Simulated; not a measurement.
# Te2Pt monolayer (2H) under biaxial strain in the plane of the sheet

Aim: how do the optical modes of Te2Pt monolayer (2H) shift and split under this strain?

Main program and level: unnamed code; DFT PBE, scalar-relativistic, plane waves, PAW; PAW set soft_1.

## Step 1: Set-up

The cell holds 3 atoms: 1 Pt and 2 Te. Cell: a = 3.880 Å, b = 3.880 Å, c = 31.000 Å, α = 90.0°, β = 90.0°, γ = 120.0°. Vacuum lies along c. The height across the vacuum is the one that the program set for its solve, not the one typed.

## Step 2: A rough relaxation first

A rough relaxation comes first, because large forces or stress need no tight tolerances yet. The program lengthens the typed cell of 20.0 Å along the normal to 31.0 Å, as its cut-off of the electrostatics needs, and moves no atom.

input.yaml

```yaml
crystal:
  lattice:
    - [3.88, 0.0, 0.0]
    - [-1.94, 3.36018, 0.0]
    - [0.0, 0.0, 20.0]
  atoms:
    - { symbol: Pt, position: [0.333333, 0.666667, 0.5] }
    - { symbol: Te, position: [0.666667, 0.333333, 0.59] }
    - { symbol: Te, position: [0.666667, 0.333333, 0.41] }
  periodic: [true, true, false]
kpoints:
  mp_grid: { grid: [6, 6, 1] }
hamiltonian:
  xc: pbe
  pseudopotentials: { kind: paw, paw: { folder: soft_1 } }
scf:
  occupations: { method: gaussian, width: 0.1 }
output:
  forces: true
  stress: true
  eigenvalues: true
relax:
  adjacent_minimum: "off"
  f_tol: 0.05
  max_steps: 80
  cell: { stress_2d_tol: 0.02 }
```

Launch:

```bash
> dft run input.yaml --threads 4 --pin off --max-ram 16384MiB --backend cpu --events-out ev --progress --plain --runs-dir out
```

Numbers of over 12 decimals in the logs are rounded to 6 here.

Log:

```text
[...]
F+E_penalty+E_count = -26485.01316735 eV   max|allowed force component| = 1.180e-5 eV/Å   (the final SCF, on the basis selected at the relaxed cell)
  cell:  # Å, volume = 401.6891 Å³
    - [3.868110, 0, 0]
    - [-1.934055, 3.349882, 0]
    - [0, 0, 31.0]
  atoms:
    - { symbol: Pt, position: [0.333333, 0.666667, 0.322581] }
    - { symbol: Te, position: [0.666667, 0.333333, 0.373364] }
    - { symbol: Te, position: [0.666667, 0.333333, 0.271797] }
[key lines of the parts left out:]
SCF converged after 6 iterations
Free energy (F): -26485.013167 eV
Fermi energy:    -4.185262 eV
P = ½ c Tr σ = 0.0039 N/m
```

Run time: 19 s. Hardware: 4 threads of Arm Neoverse V1, shared host; peak memory 0.69 GiB.

Step by step:

```csv
step,energy less that of the first step (eV),largest force component (eV/Å),volume (Å³)
1,0.0000,1.7383,404.16
2,-0.4524,0.2312,398.33
3,-0.4570,0.1089,399.92
4,-0.4581,0.0007,400.63
5,-0.4582,0.0019,401.25
6,-0.4582,0.0001,401.69
7*,-0.4580,0.0000,401.69
```

Relaxation steps marked * repeat the geometry before them on a plane-wave basis chosen anew for their cell, so energy and pressure can jump there.

Forces are held to the 12 operations that the run works with; a distortion that breaks them can't arise in this run.

```csv
cell as run,before,after,change
a (Å),3.880,3.868,-0.3 %
b (Å),3.880,3.868,-0.3 %
```

The atoms that moved most (Å, along periodic axes as changes of fractional coordinates times the final cell, across vacuum about the mean position):

```csv
atom,dx,dy,dz,length
Te2,0.000,0.000,-0.226,0.226
Te3,0.000,0.000,0.226,0.226
```

Final coordinates:

```
Pt Te
1.0
     3.86811    0.00000    0.00000
    -1.93406    3.34988    0.00000
     0.00000    0.00000   31.00000
Pt Te
1 2
Direct
  0.33333 0.66667 0.32258
  0.66667 0.33333 0.37336
  0.66667 0.33333 0.27180
```

Numbers from this step:

```
gap on the k-mesh : 0 eV
area per atom     : 4.319 Å²
```

The relaxation ends with a largest force component of 1.2e-5 eV/Å.

## Step 3: Bringing the structure to rest

The cell and atoms are relaxed, since residual forces and stress would shift the frequencies.

input.yaml

```yaml
crystal:
  lattice:
    - [3.8681101695, 0.0, 0.0]
    - [-1.9340550848, 3.3498816714, 0.0]
    - [0.0, 0.0, 31.0]
  atoms:
    - { symbol: Pt, position: [0.3333333333, 0.6666666667, 0.3225806452] }
    - { symbol: Te, position: [0.6666666667, 0.3333333333, 0.3733643504] }
    - { symbol: Te, position: [0.6666666667, 0.3333333333, 0.2717969399] }
  periodic: [true, true, false]
kpoints:
  mp_grid: { grid: [12, 12, 1] }
hamiltonian:
  xc: pbe
  pseudopotentials: { kind: paw, paw: { folder: soft_1 } }
scf:
  occupations: { method: gaussian, width: 0.1 }
output:
  forces: true
  stress: true
  eigenvalues: true
  write_density: true
  write_potential: true
  elf: true
  volumetric_format: npy
relax:
  adjacent_minimum: "off"
  f_tol: 0.005
  max_steps: 80
  cell: { stress_2d_tol: 0.02 }
```

Log:

```text
[...]
Crystal: 3 atoms, lattice volume = 401.689 Å³
Basis set: ecut = 420 eV, 7903 PW (Γ), exchange–correlation on 54×54×432 points (8 copies of the dense FFT grid, shifted against one another)
Bands: 30, of which v1, the nominal top of the filled ones, is band 25 counted from 1 (24 counted from 0)
Symmetry: 12 space group operations
[...]
k-points: 19 of 144 (time reversal used)
[...]
SCF iter  10: F=-26485.006538 eV  HF=-26485.006538 eV  |F-HF|=1.95e-9  |Δ(HF+E_count)|=   9.12e-9  Δρ=1.87e-7  dr2=3.69e-10  ethr=9.55e-12  ⟨swp⟩=10.2  Hψ=4501  notcnv=0
SCF 1 converged in 10 iterations: F = -26485.006538 eV  dr2 = 3.69e-10
[...]
relax step   1: F+E_penalty+E_count = -26485.00653824 eV  Δ(F+E_penalty+E_count) = +0.000e0 eV  max|allowed force component| = 1.149e-1 eV/Å  Δτ_max = 0.0000 Å  P = +0.288 N/m  Ω = 401.689 Å³  fix = [c, alpha, beta]  reactions: c +0.000 N/m  (10 SCF iters, dr2 threshold 1.00e-7 eV, accepted)
Crystal: 3 atoms, lattice volume = 407.036 Å³
Basis set: ecut = 420 eV, 8011 PW (Γ), exchange–correlation on 54×54×432 points (8 copies of the dense FFT grid, shifted against one another)
[...]
SCF iter   6: F=-26485.006263 eV  HF=-26485.006262 eV  |F-HF|=3.17e-7  |Δ(HF+E_count)|=   4.20e-6  Δρ=3.83e-6  dr2=1.13e-7  ethr=6.00e-10  ⟨swp⟩=23.4  Hψ=6378  notcnv=0
SCF 2 converged in 6 iterations: F = -26485.006263 eV  dr2 = 1.13e-7
relax step   2: F+E_penalty+E_count = -26485.00626262 eV  Δ(F+E_penalty+E_count) = +2.756e-4 eV  max|allowed force component| = 2.482e-1 eV/Å  Δτ_max = 0.0440 Å  P = +0.720 N/m  Ω = 407.036 Å³  energy of the carried Pulay correction = -2.621e-4 eV  fix = [c, alpha, beta]  (6 SCF iters, dr2 threshold 3.00e-7 eV, rejected (line search))
Crystal: 3 atoms, lattice volume = 405.890 Å³
Basis set: ecut = 420 eV, 7999 PW (Γ), exchange–correlation on 54×54×432 points (8 copies of the dense FFT grid, shifted against one another)
[...]
SCF iter  10: F=-26485.010986 eV  HF=-26485.010986 eV  |F-HF|=5.82e-11  |Δ(HF+E_count)|=  7.28e-12  Δρ=1.42e-8  dr2=1.66e-12  ethr=1.00e-12  ⟨swp⟩=13.1  Hψ=4005  notcnv=0
SCF 3 converged in 10 iterations: F = -26485.010986 eV  dr2 = 1.66e-12
relax step   3: F+E_penalty+E_count = -26485.01098592 eV  Δ(F+E_penalty+E_count) = -4.448e-3 eV  max|allowed force component| = 6.673e-3 eV/Å  Δτ_max = 0.0210 Å  P = +0.258 N/m  Ω = 405.890 Å³  energy of the carried Pulay correction = -2.062e-4 eV  fix = [c, alpha, beta]  reactions: c +0.000 N/m  (10 SCF iters, accepted)
[...]
relax step   4: F+E_penalty+E_count = -26485.01156702 eV  Δ(F+E_penalty+E_count) = -5.811e-4 eV  max|allowed force component| = 2.134e-2 eV/Å  Δτ_max = 0.0072 Å  P = +0.091 N/m  Ω = 408.485 Å³  energy of the carried Pulay correction = -3.325e-4 eV  fix = [c, alpha, beta]  reactions: c +0.000 N/m  (5 SCF iters, dr2 threshold 9.63e-8 eV, accepted)
[...]
relax step   5: F+E_penalty+E_count = -26485.01160582 eV  Δ(F+E_penalty+E_count) = -3.880e-5 eV  max|allowed force component| = 5.387e-4 eV/Å  Δτ_max = 0.0007 Å  P = +0.003 N/m  Ω = 408.995 Å³  energy of the carried Pulay correction = -3.573e-4 eV  fix = [c, alpha, beta]  reactions: c +0.000 N/m  (5 SCF iters, dr2 threshold 2.85e-8 eV, accepted)
[...]
SCF iter   8: F=-26485.011951 eV  HF=-26485.011951 eV  |F-HF|=4.95e-10  |Δ(HF+E_count)|=  9.53e-10  Δρ=7.77e-9  dr2=8.49e-13  ethr=1.00e-12  ⟨swp⟩=14.4  Hψ=3926  notcnv=0
SCF 6 converged in 8 iterations: F = -26485.011951 eV  dr2 = 8.49e-13
relax step   6: F+E_penalty+E_count = -26485.01195110 eV  Δ(F+E_penalty+E_count) = -3.453e-4 eV  max|allowed force component| = 6.978e-4 eV/Å  Δτ_max = 0.0000 Å  P = +0.001 N/m  Ω = 408.995 Å³  fix = [c, alpha, beta]  reactions: c +0.000 N/m  stress off target by 1.22e-3 N/m on what of the cell is left free  SCF on the basis re-selected at this cell (its energy is not comparable with the rows above)  (8 SCF iters)
basis re-selected at this cell: Δ(F+E_penalty+E_count) = -3.453e-4 eV, ΔP = -0.002 N/m vs the last step (what re-selecting the basis moved, of the pressure what is left beyond the Pulay correction that the steps carried, after the strain that the cell walked since its last selection, with what the two solves' SCF thresholds leave and, on support functions, any second-order correction that the steps lacked; it is no m [...]
SCF converged after 8 iterations
Free energy (F): -26485.011951 eV
[...]
Internal energy: -26484.998806 eV  (E = F + TS)
E sigma→0 (E₀):  -26485.005379 eV
Entropy (-TS):   -0.013145 eV (-4.382 meV/atom)
Fermi energy:    -4.071858 eV
[...]
--- Forces (eV/Å), atoms counted from 1 ---
  atom   1  Pt     0.00000000    -0.00000000    -0.00000000
  atom   2  Te     0.00000000    -0.00000000    -0.00069778
  atom   3  Te     0.00000000    -0.00000000     0.00069778
  max |Σ_I F_I| component: 9.25e-17 eV/Å
--- 2D stress c σ (N/m, compression-positive) ---
        0.001221       0.000000       0.000000
        0.000000       0.001221       0.000000
        0.000000       0.000000       0.000000
  P = ½ c Tr σ = 0.0012 N/m
--- Band table (eV; the first three rows and the last of 19) ---
  k-point 0: bands = [... 21 lower, -6.7784, -5.3370, -3.2449, -3.2449, -3.2094, -3.2094, -1.5859 (-1.5859°), -0.4843, ... 1 higher]
  k-point 1: bands = [... 21 lower, -6.8353, -5.2537, -3.7371, -3.5570, -3.4386, -3.1759, -1.1386 (-1.1386°), -0.3732, ... 1 higher]
  k-point 2: bands = [... 21 lower, -7.0140, -5.1869, -4.5270, -4.1001, -3.9170, -3.0916, -0.6058 (-0.6060°), -0.1291, ... 1 higher]
  k-point 18: bands = [... 21 lower, -7.4436, -7.3585, -7.2830, -5.3698, -4.1205, -2.7054, -0.8102, -0.2772, ... 1 higher]
  ° read free of the cell's end (the report's vacuum.weakly_bound_levels)
--- Relaxed structure (5 steps of the walk, 4 accepted, 1 SCFs on fresh bases) ---
[...]
cell:  # Å, volume = 408.9952 Å³
    - [3.903130, 2.912882602312664e-11, 0.0]
    - [-1.951565, 3.380209, 0.0]
    - [0.0, 0.0, 31.0]
  atoms:
    - { symbol: Pt, position: [0.333333, 0.666667, 0.322581] }
    - { symbol: Te, position: [0.666667, 0.333333, 0.372476] }
    - { symbol: Te, position: [0.666667, 0.333333, 0.272685] }
```

Wall time 51 s (4 threads); peak memory 0.77 GiB.

Step by step:

```csv
step,energy less that of the first step (eV),largest force component (eV/Å),volume (Å³)
1,0.0000,0.1149,401.69
2,0.0003,0.2482,407.04
3,-0.0044,0.0067,405.89
4,-0.0050,0.0213,408.49
5,-0.0051,0.0005,409.00
6*,-0.0054,0.0007,409.00
```

Relaxation steps marked * repeat the geometry before them on a plane-wave basis chosen anew for their cell, so energy and pressure can jump there. Relaxation step 2 was tried and not accepted.

Forces are held to the 12 operations that the run works with; a distortion that breaks them can't arise in this run.

```csv
cell as run,before,after,change
a (Å),3.868,3.903,+0.9 %
b (Å),3.868,3.903,+0.9 %
```

The atoms that moved most (Å, along periodic axes as changes of fractional coordinates times the final cell, across vacuum about the mean position):

```csv
atom,dx,dy,dz,length
Te3,0.000,0.000,0.028,0.028
Te2,0.000,0.000,-0.028,0.028
```

Final coordinates:

```xyz
3
Lattice="3.9031 0.0000 0.0000 -1.9516 3.3802 0.0000 0.0000 0.0000 31.0000" Properties=species:S:1:pos:R:3
Pt    0.0000    2.2535   10.0000
Te    1.9516    1.1267   11.5468
Te    1.9516    1.1267    8.4532
```

Numbers from this step:

```yaml
area_per_atom: 4.398 Å²
```

ELF in the ac plane at fractional y = 0.333, with atoms of Te within 0.2 Å of it. It is the smooth field of the valence electrons, not physical close to the nuclei.

Ten even steps from '0' (0.00) to '9' (0.71), each cell a mean:
```
00000000000000
00000000000000
00000000000000
00000000000000
00000000000000
00000000000000
00000000000000
00000000000000
00000000000000
00000000000000
00000000000000
00000000000000
00000000000000
20001357888764
63125887545688
54345664333456
44444455444455
74236874212367
31002689999997
00000012222210
00000000000000
00000000000000
00000000000000
00000000000000
```
Columns run along a (3.9 Å), rows up along c (31.0 Å). Atoms in or near the plane, at fractional coordinates: Te at (0.67, 0.37), Te at (0.67, 0.27).

Electrostatic potential energy in the ac plane at fractional y = 0.333, with atoms of Te within 0.2 Å of it. With pseudopotentials it is smooth inside the atoms' cores, unlike the true potential.

Ten even steps from '0' (-27 eV) to '9' (0 eV), each cell a mean:
```
99999999999999
99999999999999
99999999999999
99999999999999
99999999999999
99999999999999
99999999999999
99999999999999
99999999999999
99999999999999
99999999999999
99999999999999
99999999999999
99999999999999
89998742344236
88888742343236
87778875434467
89998610365004
99999988777789
99999999999999
99999999999999
99999999999999
99999999999999
99999999999999
```
Columns run along a (3.9 Å; values clipped at the 3rd and 97th percentile), rows up along c (31.0 Å). Atoms in or near the plane, at fractional coordinates: Te at (0.67, 0.37), Te at (0.67, 0.27).

Valence density in the ac plane at fractional y = 0.333, with atoms of Te within 0.2 Å of it. It is the smooth field of the valence electrons, not physical close to the nuclei.

Ten steps, logarithmic in the rise over the least value, from '0' (0 e/Å³) to '9' (10 e/Å³), each cell a mean:
```
00000000000000
00000000000000
00000000000000
00000000000000
00000000000000
00000000000000
00000000000000
00000000000000
00000000000000
00000000000000
00000000000000
00000000000000
00000000000000
00000000011000
11011236788642
22222335788643
23332233454432
21112347999753
00000012222211
00000000000000
00000000000000
00000000000000
00000000000000
00000000000000
```
Columns run along a (3.9 Å), rows up along c (31.0 Å). Atoms in or near the plane, at fractional coordinates: Te at (0.67, 0.37), Te at (0.67, 0.27).

## Step 4: Tight relaxation

Phonons need small forces and stress, so the relaxation is finished with tight tolerances on 12×12×1 k points.

input.yaml, the sections that differ from step 3:

```yaml
crystal:
  lattice:
    - [3.9031295498, 0.0, 0.0]
    - [-1.9515647749, 3.3802093444, 0.0]
    - [0.0, 0.0, 31.0]
  atoms:
    - { symbol: Pt, position: [0.3333333333, 0.6666666667, 0.3225806452] }
    - { symbol: Te, position: [0.6666666667, 0.3333333333, 0.3724764923] }
    - { symbol: Te, position: [0.6666666667, 0.3333333333, 0.272684798] }
  periodic: [true, true, false]
scf:
  occupations: { method: methfessel_paxton, width: 0.2 }
relax:
  adjacent_minimum: "off"
  f_tol: 0.001
  max_steps: 60
  cell: { stress_2d_tol: 0.002 }
# kpoints, hamiltonian, output: as in step 3
```

Log:

```text
[...]
Crystal: 3 atoms, lattice volume = 408.995 Å³
Basis set: ecut = 420 eV, 8071 PW (Γ), exchange–correlation on 54×54×432 points (8 copies of the dense FFT grid, shifted against one another)
Bands: 30, of which v1, the nominal top of the filled ones, is band 25 counted from 1 (24 counted from 0)
Symmetry: 12 space group operations
[...]
° read free of the cell's end (the report's vacuum.weakly_bound_levels)
--- Relaxed structure (4 steps of the walk, 3 accepted, 1 SCFs on fresh bases) ---
[...]
cell:  # Å, volume = 409.0891 Å³
    - [3.903577, 0.0, 0]
    - [-1.951789, 3.380597, 0]
    - [0, 0, 31.0]
  atoms:
    - { symbol: Pt, position: [0.333333, 0.666667, 0.322581] }
    - { symbol: Te, position: [0.666667, 0.333333, 0.372454] }
    - { symbol: Te, position: [0.666667, 0.333333, 0.272707] }
[key lines of the parts left out:]
SCF converged after 10 iterations
Free energy (F): -26485.006065 eV
Fermi energy:    -4.065898 eV
P = ½ c Tr σ = 0.0017 N/m
```

Elapsed: 41 s, on 4 threads; peak memory 0.78 GiB.

Little changed from the start: no atom moved by 0.005 Å and no cell edge by 0.1 %.

Numbers from this step:

```
area per atom : 4.399 Å²
```

Electrostatic potential energy in the ac plane at fractional y = 0.333, with atoms of Te within 0.2 Å of it. With pseudopotentials it is smooth inside the atoms' cores, unlike the true potential.

Ten even steps from '_' (-27 eV) to '@' (0 eV), each cell a mean:
```
@@@@@@@@@@@@@@@@@@@@@@@@@@@@
@@@@@@@@@@@@@@@@@@@@@@@@@@@@
@@@@@@@@@@@@@@@@@@@@@@@@@@@@
@@@@@@@@@@@@@@@@@@@@@@@@@@@@
@@@@@@@@@@@@@@@@@@@@@@@@@@@@
@@@@@@@@@@@@@@@@@@@@@@@@@@@@
@@@@@@@@@@@@@@@@@@@@@@@@@@@@
@@@@@@@@@@@@@@@@@@@@@@@@@@@@
@@@@@@@@@@@@@@@@@@@@@@@@@@@@
@@@@@@@@@@@@@@@@@@@@@@@@@@@@
@@@@@@@@@@@@@@@@@@@@@@@@@@@@
@@@@@@@@@@@@@@@@@@@@@@@@@@@@
@@@@@@@@@@@@@@@@@@@@@@@@@@@@
@@@@@@@@@@@@@@@@@@@@@@@@@@@@
%%@@@@@@%%##==::--====::--**
%%%%%%%%%%##==::--==--::--**
%%######%%%%##++==--====**##
%%@@@@@@%%**..__--**++____==
@@@@@@@@@@@@%%%%########%%@@
@@@@@@@@@@@@@@@@@@@@@@@@@@@@
@@@@@@@@@@@@@@@@@@@@@@@@@@@@
@@@@@@@@@@@@@@@@@@@@@@@@@@@@
@@@@@@@@@@@@@@@@@@@@@@@@@@@@
@@@@@@@@@@@@@@@@@@@@@@@@@@@@
```
Columns run along a (3.9 Å; values clipped at the 3rd and 97th percentile), rows up along c (31.0 Å). Atoms in or near the plane, at fractional coordinates: Te at (0.67, 0.37), Te at (0.67, 0.27).

ELF in the ac plane at fractional y = 0.333, with atoms of Te within 0.2 Å of it. It is the smooth field of the valence electrons, not physical close to the nuclei.

Ten even steps from '_' (0.00) to '@' (0.71), each cell a mean:
```
____________________________
____________________________
____________________________
____________________________
____________________________
____________________________
____________________________
____________________________
____________________________
____________________________
____________________________
____________________________
____________________________
::______..--++##%%%%%%##**==
**--..::++%%%%##++==++**%%%%
++==--==++****==------==++**
============++++========++++
##==::--**%%##==::..::--**##
--..____::**%%@@@@@@@@@@@@##
____________..::::::::::..__
____________________________
____________________________
____________________________
____________________________
```
Columns run along a (3.9 Å), rows up along c (31.0 Å). Atoms in or near the plane, at fractional coordinates: Te at (0.67, 0.37), Te at (0.67, 0.27).

Valence density in the ac plane at fractional y = 0.333, with atoms of Te within 0.2 Å of it. It is the smooth field of the valence electrons, not physical close to the nuclei.

Ten steps, logarithmic in the rise over the least value, from '0' (0 e/Å³) to '9' (10 e/Å³), each cell a mean:
```
00000000000000
00000000000000
00000000000000
00000000000000
00000000000000
00000000000000
00000000000000
00000000000000
00000000000000
00000000000000
00000000000000
00000000000000
00000000000000
00000000011000
11011236788642
22222335788643
23332233454432
21112347999753
00000012222211
00000000000000
00000000000000
00000000000000
00000000000000
00000000000000
```
Columns run along a (3.9 Å), rows up along c (31.0 Å). Atoms in or near the plane, at fractional coordinates: Te at (0.67, 0.37), Te at (0.67, 0.27).

The largest force component left is 0.19 meV/Å, within the tolerances set.

(Continued in part 2 of 2.)

[Logs are printed without paths, hosts, clocks, repeated set-up lines and the standing remarks that a program may print on its own settings, such as how far it seeks lower states.]

[Hosts, paths, dates, database ids (printed as entryN), source tags and the programs' standing remarks are cut or masked in the printed files.]
